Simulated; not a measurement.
Records of electronic-structure calculations.

### Si in W(100), 2x2: scattering by a point defect

The cell holds 72 atoms: 71 W and 1 Si. Its edges and angles: a = 6.330 Å, b = 6.330 Å, c = 28.483 Å, α = 90.0°, β = 90.0°, γ = 90.0°. It derives from W. Regions: lead, 40 atoms (40 W); scattering region, 32 atoms (31 W and 1 Si). The structure is stacked along c, and the current runs across the ab planes.

| Quantity | Value |
| --- | --- |
| method | plane-wave DFT, PBE, PAW files; ballistic transport by layer matching (Landauer), zero bias; PAW set soft_1 (and 1 further level or step) |
| program | unnamed code |
| settings of one run | cutoff 420 eV, 4×4×1 k-mesh, Fermi-Dirac occupations, smearing width 0.1 eV, face W(100), defect Si, site substitutional, lateral cell 2x2, PAW set soft 1 |
| cost | 1 run, 4 min in all on 4 threads of Intel Xeon Platinum 8375C at 2.90GHz (Ice Lake), shared host (the runs of this entry) |
| notes | Spin-orbit coupling is left out, which matters for W. |
| share of channels that pass, rigid | 0.652 |
| area resistance, rigid | 0.530 fΩ m² |
| resistivity per at.% from the area resistance, times 3/4, rigid | 10.0 µΩ cm |

The plane of defects adds 0.53 fΩ m². Scaled to one atomic per cent that is 13 µΩ cm as it stands and 10 with the factor 3/4 for isotropic scattering on a spherical Fermi surface; with the reflection in place of the resistance taken as linear in the density it would be 6.6. These are rough estimates of the dilute value, not bounds. One Si in each 2x2 cell reflects 35 % of the lead's channels.

## How much does Ir in W(100), 2x2 scatter?

The cell holds 72 atoms: 71 W and 1 Ir. Its edges and angles: a = 6.330 Å, b = 6.330 Å, c = 28.483 Å, α = 90.0°, β = 90.0°, γ = 90.0°. It derives from W. Regions: lead, 40 atoms (40 W); scattering region, 32 atoms (31 W and 1 Ir). The structure is stacked along c, and the current runs across the ab planes.

- method: plane-wave DFT, PBE, PAW files; relaxation with the lead's layers held; PAW set soft_1 (and 2 further levels or steps)
- program: unnamed code
- settings of one run: cutoff 420 eV, 4×4×1 k-mesh, Fermi-Dirac occupations, smearing width 0.1 eV, face W(100), defect Ir, site substitutional, lateral cell 2x2, PAW set soft 1
- cost: 3 runs, 16 min in all on 4 threads of Intel Xeon Platinum 8375C at 2.90GHz (Ice Lake), shared host (the runs of this entry)
- notes: This run has no spin polarisation although its electron count is odd. The program’s warnings: slots ram shed and symmetry narrowed by constraints. Spin-orbit coupling is left out, which matters for Ir and W.
- share of channels that pass, rigid: 0.796
- area resistance, rigid: 0.260 fΩ m²
- resistivity per at.% from the area resistance, times 3/4, rigid: 4.93 µΩ cm
- share of channels that pass, relaxed: 0.773
- area resistance, relaxed: 0.297 fΩ m²
- resistivity per at.% from the area resistance, times 3/4, relaxed: 5.62 µΩ cm

The plane of defects adds 0.30 fΩ m². Scaled to one atomic per cent that is 7.5 µΩ cm as it stands and 5.6 with the factor 3/4 for isotropic scattering on a spherical Fermi surface; with the reflection in place of the resistance taken as linear in the density it would be 4.3. These are rough estimates of the dilute value, not bounds. One Ir in each 2x2 cell reflects 23 % of the lead's channels.

[Hosts, paths, dates, database ids (printed as entryN), source tags and the programs' standing remarks are cut or masked in the printed files.]
